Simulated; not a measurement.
# H-capped C nanocrystal (octahedron) (26 atoms): a short ab initio trajectory

Aim: follow H-capped C nanocrystal (octahedron) (26 atoms) for a short time with forces from DFT, then look at structure and electrons in the last frame.

Method: Kohn-Sham DFT, PBE+D3(BJ), PAW (set soft_2), plane waves.

### 1. The structure

The cell holds 26 atoms: 10 C and 16 H. Cell: a = 13.826 Å, b = 13.826 Å, c = 13.826 Å, α = 90.0°, β = 90.0°, γ = 90.0°. It derives from C (diamond-structure). Octahedron of size parameter 4.7 Å cut from diamond-structure C (a = 3.567 Å), atoms with fewer than two neighbours dropped, broken bonds capped with H, 9 Å of vacuum; minimised with a classical potential. Regions: crystal, 10 atoms (10 C); hydrogen, 16 atoms (16 H). Vacuum lies along a, b and c.

### 2. Dynamics started at 600 K

A Nosé–Hoover thermostat steers the temperature while disturbing the dynamics little. The time step is 0.5 fs, short enough for the stretching of bonds to hydrogen.

Input file input.yaml:

```yaml
crystal:
  lattice:
    - [13.82562, 0.0, 0.0]
    - [0.0, 13.82562, 0.0]
    - [0.0, 0.0, 13.82562]
  atoms:
    - { symbol: C, position: [0.43557, 0.43557, 0.43557] }
    - { symbol: C, position: [0.3708, 0.5, 0.5] }
    - { symbol: C, position: [0.43557, 0.56443, 0.56443] }
    - { symbol: C, position: [0.5, 0.3708, 0.5] }
    - { symbol: C, position: [0.56443, 0.43557, 0.56443] }
    - { symbol: C, position: [0.5, 0.5, 0.3708] }
    - { symbol: C, position: [0.56443, 0.56443, 0.43557] }
    - { symbol: C, position: [0.5, 0.5, 0.6292] }
    - { symbol: C, position: [0.5, 0.6292, 0.5] }
    - { symbol: C, position: [0.6292, 0.5, 0.5] }
    - { symbol: H, position: [0.39011, 0.39011, 0.39011] }
    - { symbol: H, position: [0.32395, 0.45517, 0.54483] }
    - { symbol: H, position: [0.32395, 0.54483, 0.45517] }
    - { symbol: H, position: [0.39011, 0.60989, 0.60989] }
    - { symbol: H, position: [0.54483, 0.32395, 0.45517] }
    - { symbol: H, position: [0.45517, 0.32395, 0.54483] }
    - { symbol: H, position: [0.60989, 0.39011, 0.60989] }
    - { symbol: H, position: [0.45517, 0.54483, 0.32395] }
    - { symbol: H, position: [0.54483, 0.45517, 0.32395] }
    - { symbol: H, position: [0.60989, 0.60989, 0.39011] }
    - { symbol: H, position: [0.45517, 0.45517, 0.67605] }
    - { symbol: H, position: [0.54483, 0.54483, 0.67605] }
    - { symbol: H, position: [0.45517, 0.67605, 0.45517] }
    - { symbol: H, position: [0.54483, 0.67605, 0.54483] }
    - { symbol: H, position: [0.67605, 0.54483, 0.54483] }
    - { symbol: H, position: [0.67605, 0.45517, 0.45517] }
kpoints:
  mp_grid: { grid: [1, 1, 1] }
hamiltonian:
  xc: pbe
  dispersion: d3bj
scf:
  occupations: { method: gaussian, width: 0.05 }
output:
  forces: true
md:
  timestep: 0.5
  n_steps: 200
  ensemble: nvt_nose_hoover
  temperature: 600
  initial_velocities: maxwell_boltzmann
  seed: 1055
```

Command:

```sh
dft run input.yaml --threads 4 --pin off --max-ram 8192MiB --backend cpu --events-out ev --progress --plain --runs-dir out
```

Numbers of over 12 decimals in the logs are rounded to 6 here.

Output:

```text
Warning: md: disabling space-group detection — thermal motion breaks the input geometry's symmetry, so no spatial operation reduces the k-mesh or symmetrises the density; time reversal is kept, so that k and −k are solved as one point where they differ and the mesh holds both, and exact exchange and, on two spinor components, a DFT+U term hold to it where the run has them: [...]
Engine: dft, aarch64-unknown-linux-gnu
Pseudopotentials: kind: paw
Pseudopotential: C, paw, valence charge 4, recommended cutoff 420 eV (normal), C.paw
Pseudopotential: H, paw, valence charge 1, recommended cutoff 420 eV (normal), H.paw
Functional definition: PBE
  parameter kappa = 0.804
  parameter beta = 0.066725
  exchange = pbe_x(kappa = kappa, mu = beta*pi^2/3)
  correlation = pbe_c(beta = beta)
Crystal: 26 atoms, lattice volume = 2642.736 Å³
Basis set: ecut = 420 eV, 51627 PW (Γ), exchange–correlation on 192×192×192 points (8 copies of the dense FFT grid, shifted against one another)
Bands: 54, of which v1, the nominal top of the filled ones, is band 28 counted from 1 (27 counted from 0)
Symmetry: 1 space group operations
k-points: 1
Non-local potential: C, projectors of the file, l = 0: 2, l = 1: 2, l = 2: 1
Non-local potential: H, projectors of the file, l = 0: 2, l = 1: 1
PAW form: soft (Blöchl's): semilocal exchange-correlation on the pseudo side does not see the compensation charge
PAW one-centre angular grid: C, 110 points (default); XC on 64 Gauss nodes
PAW one-centre angular grid: H, 110 points (default); XC on 64 Gauss nodes
Initial density: superposition of atomic densities (neutral atoms: chi_scale 0, normalization atom), corrected by the library's trained network
Initial wavefunctions: pseudopotential atomic-orbital guess
Functional: x = pbe(κ = 0.804, μ = 0.219515), c = pbe(β = 0.066725)
SCF iter   1: F=—  HF=-2768.005130 eV  |F-HF|=—  |Δ(HF+E_count)|=         —  Δρ=1.80e-3  dr2=2.85e-1  ethr=1.77e-3  ⟨swp⟩=11.0  Hψ=382  notcnv=0  defer=3
preconditioner: auto → Resta (q_TF=auto, 1.435 Å⁻¹)  ε∞=1.2  [insulator: Δε(μ)=5.972 eV  Ē_g=12.514 eV  σ=0.050 eV  W_gap=1.00  n_scr=122 (ndim 8)  ℏωp=5.3 eV  f_vac=0.861  D(μ)=0.00/eV (n_scr^D=0)  ε∞_Penn≈1.2  vacuum switching on, ρ_ref=1.1e-2 e/Å³]
SCF iter   2: F=—  HF=-2767.934037 eV  |F-HF|=—  |Δ(HF+E_count)|=   7.11e-2  Δρ=1.23e-3  dr2=5.34e-2  ethr=5.09e-4  ⟨swp⟩=2.0  Hψ=91  notcnv=0  defer=20
SCF iter   3: F=—  HF=-2767.931060 eV  |F-HF|=—  |Δ(HF+E_count)|=   2.98e-3  Δρ=3.28e-4  dr2=8.16e-3  ethr=9.54e-5  ⟨swp⟩=2.0  Hψ=59  notcnv=0  defer=20
SCF iter   4: F=—  HF=-2767.935334 eV  |F-HF|=—  |Δ(HF+E_count)|=   4.27e-3  Δρ=9.24e-5  dr2=1.57e-4  ethr=1.46e-5  ⟨swp⟩=3.0  Hψ=61  notcnv=0  defer=20
SCF iter   5: F=—  HF=-2767.935612 eV  |F-HF|=—  |Δ(HF+E_count)|=   2.78e-4  Δρ=2.23e-5  dr2=2.96e-5  ethr=2.80e-7  ⟨swp⟩=3.0  Hψ=89  notcnv=0  defer=20
SCF iter   6: F=—  HF=-2767.935682 eV  |F-HF|=—  |Δ(HF+E_count)|=   6.98e-5  Δρ=5.53e-6  dr2=1.63e-6  ethr=5.29e-8  ⟨swp⟩=2.0  Hψ=53  notcnv=0  defer=20
SCF iter   7: F=—  HF=-2767.935929 eV  |F-HF|=—  |Δ(HF+E_count)|=   2.47e-4  Δρ=2.59e-6  dr2=1.81e-7  ethr=2.92e-9  ⟨swp⟩=2.0  Hψ=78  notcnv=0  defer=20
SCF iter   8: F=-2767.935929 eV  HF=-2767.935929 eV  |F-HF|=5.30e-8  |Δ(HF+E_count)|=   1.20e-8  Δρ=5.81e-7  dr2=3.80e-9  ethr=4.64e-11  ⟨swp⟩=5.0  Hψ=162  notcnv=0
SCF 1 converged in 8 iterations: F = -2767.935929 eV  dr2 = 3.80e-9
  greatest PAW one-centre occupation: 0.653 electrons in one spin orbital (limit 2), on the C atom at site 8 (counted from 0), in its partial waves of l = 0
md step     0: t =     0.00 fs  T =   600.0 K  F+E_penalty+E_count = -2767.93592910 eV  E_kin = 1.938900 eV  conserved = -2765.99702911 eV  (8 SCF iters)
[... from here on, the SCF cycles and remarks between the steps are left out ...]
md step     1: t =     0.50 fs  T =   580.4 K  F+E_penalty+E_count = -2767.87177772 eV  E_kin = 1.875543 eV  conserved = -2765.99623551 eV  (7 SCF iters)
md step     2: t =     1.00 fs  T =   535.6 K  F+E_penalty+E_count = -2767.72484457 eV  E_kin = 1.730945 eV  conserved = -2765.99390399 eV  (7 SCF iters)
md step     3: t =     1.50 fs  T =   477.0 K  F+E_penalty+E_count = -2767.53227368 eV  E_kin = 1.541416 eV  conserved = -2765.99087405 eV  (7 SCF iters)
md step     4: t =     2.00 fs  T =   418.7 K  F+E_penalty+E_count = -2767.34137235 eV  E_kin = 1.352996 eV  conserved = -2765.98841807 eV  (7 SCF iters)
md step     5: t =     2.50 fs  T =   372.2 K  F+E_penalty+E_count = -2767.19035555 eV  E_kin = 1.202912 eV  conserved = -2765.98752736 eV  (4 SCF iters)
md step     6: t =     3.00 fs  T =   342.1 K  F+E_penalty+E_count = -2767.09347613 eV  E_kin = 1.105341 eV  conserved = -2765.98827800 eV  (4 SCF iters)
md step     7: t =     3.50 fs  T =   324.9 K  F+E_penalty+E_count = -2767.03964685 eV  E_kin = 1.049992 eV  conserved = -2765.98987656 eV  (4 SCF iters)
md step     8: t =     4.00 fs  T =   313.5 K  F+E_penalty+E_count = -2767.00399051 eV  E_kin = 1.012990 eV  conserved = -2765.99132095 eV  (3 SCF iters)
md step     9: t =     4.50 fs  T =   300.6 K  F+E_penalty+E_count = -2766.96288629 eV  E_kin = 0.971290 eV  conserved = -2765.99203485 eV  (3 SCF iters)
md step    10: t =     5.00 fs  T =   282.2 K  F+E_penalty+E_count = -2766.90325693 eV  E_kin = 0.911832 eV  conserved = -2765.99200047 eV  (7 SCF iters)
md step    11: t =     5.50 fs  T =   257.7 K  F+E_penalty+E_count = -2766.82367369 eV  E_kin = 0.832895 eV  conserved = -2765.99150304 eV  (4 SCF iters)
md step    12: t =     6.00 fs  T =   229.2 K  F+E_penalty+E_count = -2766.73057386 eV  E_kin = 0.740623 eV  conserved = -2765.99083254 eV  (3 SCF iters)
md step    13: t =     6.50 fs  T =   199.6 K  F+E_penalty+E_count = -2766.63406854 eV  E_kin = 0.644994 eV  conserved = -2765.99011626 eV  (3 SCF iters)
md step    14: t =     7.00 fs  T =   172.6 K  F+E_penalty+E_count = -2766.54591896 eV  E_kin = 0.557801 eV  conserved = -2765.98931744 eV  (3 SCF iters)
md step    15: t =     7.50 fs  T =   152.5 K  F+E_penalty+E_count = -2766.47968807 eV  E_kin = 0.492672 eV  conserved = -2765.98837357 eV  (3 SCF iters)
md step    16: t =     8.00 fs  T =   144.0 K  F+E_penalty+E_count = -2766.45111364 eV  E_kin = 0.465245 eV  conserved = -2765.98738753 eV  (3 SCF iters)
md step    17: t =     8.50 fs  T =   152.0 K  F+E_penalty+E_count = -2766.47608363 eV  E_kin = 0.491059 eV  conserved = -2765.98672255 eV  (3 SCF iters)
md step    18: t =     9.00 fs  T =   179.5 K  F+E_penalty+E_count = -2766.56488267 eV  E_kin = 0.579913 eV  conserved = -2765.98688905 eV  (3 SCF iters)
md step    19: t =     9.50 fs  T =   225.4 K  F+E_penalty+E_count = -2766.71454522 eV  E_kin = 0.728532 eV  conserved = -2765.98822680 eV  (3 SCF iters)
md step    20: t =    10.00 fs  T =   283.5 K  F+E_penalty+E_count = -2766.90406226 eV  E_kin = 0.916077 eV  conserved = -2765.99059339 eV  (7 SCF iters)
md step    21: t =    10.50 fs  T =   342.5 K  F+E_penalty+E_count = -2767.09691232 eV  E_kin = 1.106713 eV  conserved = -2765.99331919 eV  (3 SCF iters)
md step    22: t =    11.00 fs  T =   389.8 K  F+E_penalty+E_count = -2767.25143400 eV  E_kin = 1.259701 eV  conserved = -2765.99547671 eV  (4 SCF iters)
md step    23: t =    11.50 fs  T =   415.7 K  F+E_penalty+E_count = -2767.33507549 eV  E_kin = 1.343266 eV  conserved = -2765.99626365 eV  (4 SCF iters)
[...]
md step   193: t =    96.50 fs  T =   382.6 K  F+E_penalty+E_count = -2766.81677364 eV  E_kin = 1.236438 eV  conserved = -2765.99035796 eV  (4 SCF iters)
md step   194: t =    97.00 fs  T =   385.0 K  F+E_penalty+E_count = -2766.82127342 eV  E_kin = 1.244141 eV  conserved = -2765.99031362 eV  (3 SCF iters)
md step   195: t =    97.50 fs  T =   382.9 K  F+E_penalty+E_count = -2766.81111072 eV  E_kin = 1.237327 eV  conserved = -2765.99010555 eV  (3 SCF iters)
md step   196: t =    98.00 fs  T =   377.6 K  F+E_penalty+E_count = -2766.79049474 eV  E_kin = 1.220362 eV  conserved = -2765.98954767 eV  (3 SCF iters)
md step   197: t =    98.50 fs  T =   372.3 K  F+E_penalty+E_count = -2766.76921423 eV  E_kin = 1.203051 eV  conserved = -2765.98861098 eV  (3 SCF iters)
md step   198: t =    99.00 fs  T =   371.5 K  F+E_penalty+E_count = -2766.76260193 eV  E_kin = 1.200447 eV  conserved = -2765.98759221 eV  (3 SCF iters)
md step   199: t =    99.50 fs  T =   380.0 K  F+E_penalty+E_count = -2766.78666723 eV  E_kin = 1.228048 eV  conserved = -2765.98706113 eV  (3 SCF iters)
md step   200: t =   100.00 fs  T =   400.3 K  F+E_penalty+E_count = -2766.84953454 eV  E_kin = 1.293568 eV  conserved = -2765.98750936 eV  (7 SCF iters)
SCF converged after 7 iterations
Free energy (F): -2766.849535 eV
Harris-Foulkes:  -2766.849535 eV  (|F-HF|=4.71e-10)
Internal energy: -2766.849535 eV  (E = F + TS)
E sigma→0 (E₀):  -2766.849535 eV
Fermi energy:    -3.056641 eV
--- Per-component energies (eV) ---
  E_band       = -621.952084
  E_kinetic    = 1137.300107
  E_local      = -12287.271717  (includes V_loc(G=0)·N_el)
  E_nonlocal   = 295.612427
  E_hartree    = 5548.244223
  E_xc         = -627.938469
  E_vxc        = -785.138579  (∫ρ·V_xc dr)
  E_paw        = -1002.161047  (= ΣΔE_a)
  E_vpaw       = -78.919890  (= ΣTr[D̂ρ^β])
  E_aug_tail   = -0.022200  (compensation charges beyond the density's cutoff)
  E_ewald      = 4170.242181
  E_disp       = -0.855040  (pairwise vdW)
  E_smearing   = -0.000000  (= −TS)
  E_closure    = 0.000000  (closes the sum)
  Σ components = -2766.849535   (vs F -2766.849535, Δ=0.00e0)
--- Forces (eV/Å), atoms counted from 1 ---
  atom   1  C     -2.39479163     0.89665817    -1.71107121
  atom   2  C      2.90890429     1.18623936     0.20141092
  atom   3  C     -0.16626481    -0.39305712    -2.38907751
  atom   4  C     -0.08337004    -0.05148409     0.96976302
  atom   5  C     -1.54933640     1.50809187    -1.06699379
  atom   6  C      0.41920647     0.41414477    -0.71276202
  atom   7  C     -2.10660248    -0.74843270     0.31307787
  atom   8  C      1.36801613    -1.14775917    -1.28799896
  atom   9  C     -0.41589342     0.14012067    -0.06773941
  atom  10  C     -1.51511545     0.46153548     1.05764589
  atom  11  H      1.02236070     0.13041224     1.18958657
  atom  12  H     -1.21410514    -0.87984155     0.49587347
  atom  13  H     -0.81683215     0.20694430    -0.37854453
  atom  14  H     -1.28875812     0.47812145     1.35306297
[...]
atom  25  H     -0.11878719     0.48339624     0.33554833
  atom  26  H      1.22603096    -1.02839347    -1.68969268
  max |Σ_I F_I| component: 6.05e-5 eV/Å
--- MD trajectory: 200 steps, t = 0.0 → 100.0 fs ---
  final state: T = 400.3 K   F+E_penalty+E_count = -2766.84953454 eV   E_kin = 1.293568 eV
  conserved energy: peak-to-peak 1.031e-2 eV (3.964e-4 eV/atom) over 100.0 fs
```

The job ended after 6.7 min (4 threads of Arm Neoverse V1, shared host; peak memory 1.3 GiB; 26 min of CPU time).

The program notes that it switched symmetry off.

The trajectory, sampled:

| time (fs) | T (K) | potential (meV/atom) | conserved (meV/atom) |
| --- | --- | --- | --- |
| 0.0 | 600 | 0.0 | 0.00 |
| 6.5 | 200 | 50.1 | 0.27 |
| 13.5 | 344 | 32.5 | 0.33 |
| 20.0 | 192 | 51.8 | 0.38 |
| 26.5 | 337 | 34.1 | 0.22 |
| 33.5 | 310 | 38.1 | 0.16 |
| 40.0 | 367 | 32.1 | 0.21 |
| 46.5 | 315 | 39.7 | 0.24 |
| 53.5 | 369 | 34.6 | 0.30 |
| 60.0 | 314 | 43.0 | 0.31 |
| 66.5 | 347 | 40.3 | 0.28 |
| 73.5 | 338 | 43.0 | 0.24 |
| 80.0 | 438 | 32.2 | 0.16 |
| 86.5 | 311 | 49.7 | 0.29 |
| 93.5 | 308 | 51.8 | 0.38 |
| 100.0 | 400 | 41.8 | 0.37 |

Mean square displacement from the first frame to the last: C 0.060 Å², H 0.17 Å².

Positions (Å) and forces (eV/Å) at 100.0 fs:

```xyz
26
Lattice="13.826 0.000 0.000 0.000 13.826 0.000 0.000 0.000 13.826" Properties=species:S:1:pos:R:3:forces:R:3 pbc="T T T"
C     6.087    6.184    5.856   -2.395    0.897   -1.711
C     5.116    6.963    6.801    2.909    1.186    0.201
C     6.008    7.704    7.895   -0.166   -0.393   -2.389
C     6.873    5.157    6.604   -0.083   -0.051    0.970
C     7.682    5.893    7.731   -1.549    1.508   -1.067
C     6.994    7.203    5.150    0.419    0.414   -0.713
C     7.971    7.885    6.204   -2.107   -0.748    0.313
C     6.691    6.662    8.708    1.368   -1.148   -1.288
C     7.014    8.655    7.167   -0.416    0.140   -0.068
C     8.720    6.826    7.041   -1.515    0.462    1.058
H     5.404    5.753    5.014    1.022    0.130    1.190
H     4.423    6.339    7.291   -1.214   -0.880    0.496
H     4.680    7.762    6.224   -0.817    0.207   -0.379
H     5.433    8.435    8.390   -1.289    0.478    1.353
H     7.553    4.620    5.927    0.058   -0.120    0.083
H     6.156    4.430    7.058    0.481    0.153   -0.143
H     8.133    5.162    8.310    1.394   -1.549    1.192
H     6.401    7.982    4.522    0.645   -0.862    1.264
H     7.532    6.649    4.348    0.280    0.189    0.416
H     8.571    8.590    5.677    1.017    0.573   -0.382
H     6.061    5.871    9.100   -0.758   -0.067    0.244
H     7.279    7.010    9.536    0.441    0.625    0.673
H     6.362    9.408    6.562    1.193   -0.803    0.996
H     7.545    9.134    8.035   -0.026    0.204   -0.954
H     9.413    7.255    7.768   -0.119    0.483    0.336
H     9.325    6.162    6.514    1.226   -1.028   -1.690
```

Table of mean square displacement by time lag:

| time lag (fs) | C (Å²) | H (Å²) |
| --- | --- | --- |
| 0.5 | 2.3e-5 | 2.0e-4 |
| 2.5 | 5.4e-4 | 0.00473 |
| 4.5 | 0.00158 | 0.0131 |
| 6.5 | 0.00287 | 0.0221 |
| 10.5 | 0.00566 | 0.0376 |
| 12.5 | 0.00708 | 0.0452 |
| 14.5 | 0.00836 | 0.0521 |
| 17.0 | 0.00957 | 0.0565 |
| 19.0 | 0.0102 | 0.0555 |
| 21.0 | 0.0106 | 0.0526 |
| 23.0 | 0.0112 | 0.0512 |
| 27.0 | 0.0129 | 0.0572 |
| 29.0 | 0.0139 | 0.0619 |
| 31.0 | 0.0149 | 0.0666 |
| 33.5 | 0.0162 | 0.0741 |
| 35.5 | 0.0174 | 0.0827 |
| 37.5 | 0.0186 | 0.0920 |
| 39.5 | 0.0196 | 0.0997 |
| 43.5 | 0.0211 | 0.107 |
| 45.5 | 0.0219 | 0.110 |
| 47.5 | 0.0230 | 0.115 |
| 50.0 | 0.0247 | 0.123 |

The drift taken off is the plain mean over atoms, not the centre of mass, so with hydrogen in the cell the heavy atoms' values at short lags are too large.

Over the second half of 100 fs the temperature averages 355 K with swings of 40 K r.m.s. The conserved energy stays within 0.40 meV/atom, peak to peak. From first frame to last H has the largest mean square displacement, 0.17 Å² at the end; the farthest move is 0.61 Å. The mean temperature of 355 K lies well off the 600 K of the input, so the thermostat hasn't yet brought the run to equilibrium. The run spans 0.10 ps, too short for its means to be equilibrium values.

### 3. Structure statistics late in the run

The g(r) is a mean over the second half; what follows it is taken at the last frame.

Mean of 14 frames; normalised to the volume that the atoms fill. Pair distribution functions g(r), in bins of 0.1 Å:

| r (Å) | total | H-H | H-C | C-C |
| --- | --- | --- | --- | --- |
| 0.95 | 0.00 | 0.00 | 0.00 | 0.00 |
| 1.05 | 4.69 | 0.00 | 9.90 | 0.00 |
| 1.15 | 5.82 | 0.00 | 12.30 | 0.00 |
| 1.25 | 0.00 | 0.00 | 0.00 | 0.00 |
| 1.35 | 0.00 | 0.00 | 0.00 | 0.00 |
| 1.45 | 0.32 | 0.00 | 0.00 | 2.14 |
| 1.55 | 3.64 | 0.00 | 0.00 | 24.60 |
| 1.65 | 0.21 | 0.33 | 0.00 | 0.57 |
| 1.75 | 0.92 | 2.42 | 0.00 | 0.00 |
| 1.85 | 0.41 | 1.07 | 0.00 | 0.00 |
| 1.95 | 0.11 | 0.20 | 0.06 | 0.00 |
| 2.05 | 0.59 | 0.00 | 1.25 | 0.00 |
| 2.15 | 3.19 | 0.10 | 6.67 | 0.00 |
| 2.25 | 2.45 | 0.80 | 4.54 | 0.00 |
| 2.35 | 0.74 | 1.48 | 0.36 | 0.07 |
| 2.45 | 2.08 | 3.23 | 0.10 | 5.45 |
| 2.55 | 2.80 | 3.44 | 0.37 | 8.90 |
| 2.65 | 1.43 | 1.99 | 1.12 | 1.01 |
| 2.75 | 1.08 | 0.58 | 1.82 | 0.00 |
| 2.85 | 0.94 | 0.38 | 1.27 | 1.33 |
| 2.95 | 0.99 | 0.07 | 0.59 | 4.63 |
| 3.05 | 0.30 | 0.00 | 0.17 | 1.47 |
| 3.15 | 0.06 | 0.00 | 0.12 | 0.04 |
| 3.25 | 0.21 | 0.00 | 0.45 | 0.00 |
| 3.35 | 0.60 | 0.01 | 1.25 | 0.00 |
| 3.45 | 1.37 | 0.10 | 2.82 | 0.00 |
| 3.55 | 1.16 | 0.23 | 1.89 | 1.20 |
| 3.65 | 0.45 | 0.85 | 0.24 | 0.09 |
| 3.75 | 0.42 | 0.98 | 0.10 | 0.00 |
| 3.85 | 0.59 | 0.97 | 0.47 | 0.00 |
| 3.95 | 0.82 | 0.57 | 1.28 | 0.00 |
| 4.05 | 0.52 | 0.45 | 0.74 | 0.00 |
| 4.15 | 0.28 | 0.56 | 0.14 | 0.00 |
| 4.25 | 0.52 | 0.89 | 0.40 | 0.00 |
| 4.35 | 0.57 | 0.93 | 0.45 | 0.00 |
| 4.45 | 0.26 | 0.52 | 0.14 | 0.00 |
| 4.55 | 0.02 | 0.05 | 0.00 | 0.00 |
| 4.65 | 0.00 | 0.01 | 0.00 | 0.00 |
| 4.75 | 0.03 | 0.07 | 0.00 | 0.00 |
| 4.85 | 0.10 | 0.27 | 0.00 | 0.00 |
| 4.95 | 0.21 | 0.54 | 0.00 | 0.00 |
| 5.05 | 0.28 | 0.75 | 0.00 | 0.00 |
| 5.15 | 0.12 | 0.32 | 0.00 | 0.00 |
| 5.25 | 0.03 | 0.07 | 0.00 | 0.00 |

Bonds by pair of elements; cutoffs follow the first minimum of g(r), held within bounds set by covalent radii, and pairs that aren't listed don't count as bonded:

| pair A-B | cutoff (Å) | bonds | mean length (Å) | spread (Å) | shortest (Å) | B about A | A about B |
| --- | --- | --- | --- | --- | --- | --- | --- |
| H-C | 1.34 | 16 | 1.09 | 0.042 | 1.04 | 1 | 1.6 |
| C-C | 1.85 | 12 | 1.55 | 0.033 | 1.49 | 2.4 | 2.4 |

How many atoms have how many bonded neighbours:

| element | mean | 1 | 4 |
| --- | --- | --- | --- |
| C | 4 | 0 | 10 |
| H | 1 | 16 | 0 |

Bond angles, per cent of each kind in bins of 5°:

| angle (°) | C-C-H | C-C-C |
| --- | --- | --- |
| 95–100 | 2.8 | 0.0 |
| 100–105 | 13.9 | 5.6 |
| 105–110 | 36.1 | 50.0 |
| 110–115 | 33.3 | 44.4 |
| 115–120 | 13.9 | 0.0 |

Bond angles (no mean is given where the spread exceeds 20°):

| angle | count | mean (°) | spread (°) |
| --- | --- | --- | --- |
| C-C-H | 36 | 110 | 4.7 |
| C-C-C | 18 | 109 | 2.4 |
| H-C-H | 6 | 108 | 5.1 |

For some of the pairs, g(r) has its first main peak near 1.78 Å (H-H), 1.11 Å (H-C) and 1.54 Å (C-C). Counting bonds as in the table, all C atoms have 4 and all H atoms have 1 bonded neighbour. The C-C-H angle averages 110° with a spread of 5°.

(Continued in part 2 of 2.)

[Logs are printed without paths, hosts, clocks, repeated set-up lines and the standing remarks that a program may print on its own settings, such as how far it seeks lower states.]

[Hosts, paths, dates, database ids (printed as entryN), source tags and the programs' standing remarks are cut or masked in the printed files.]
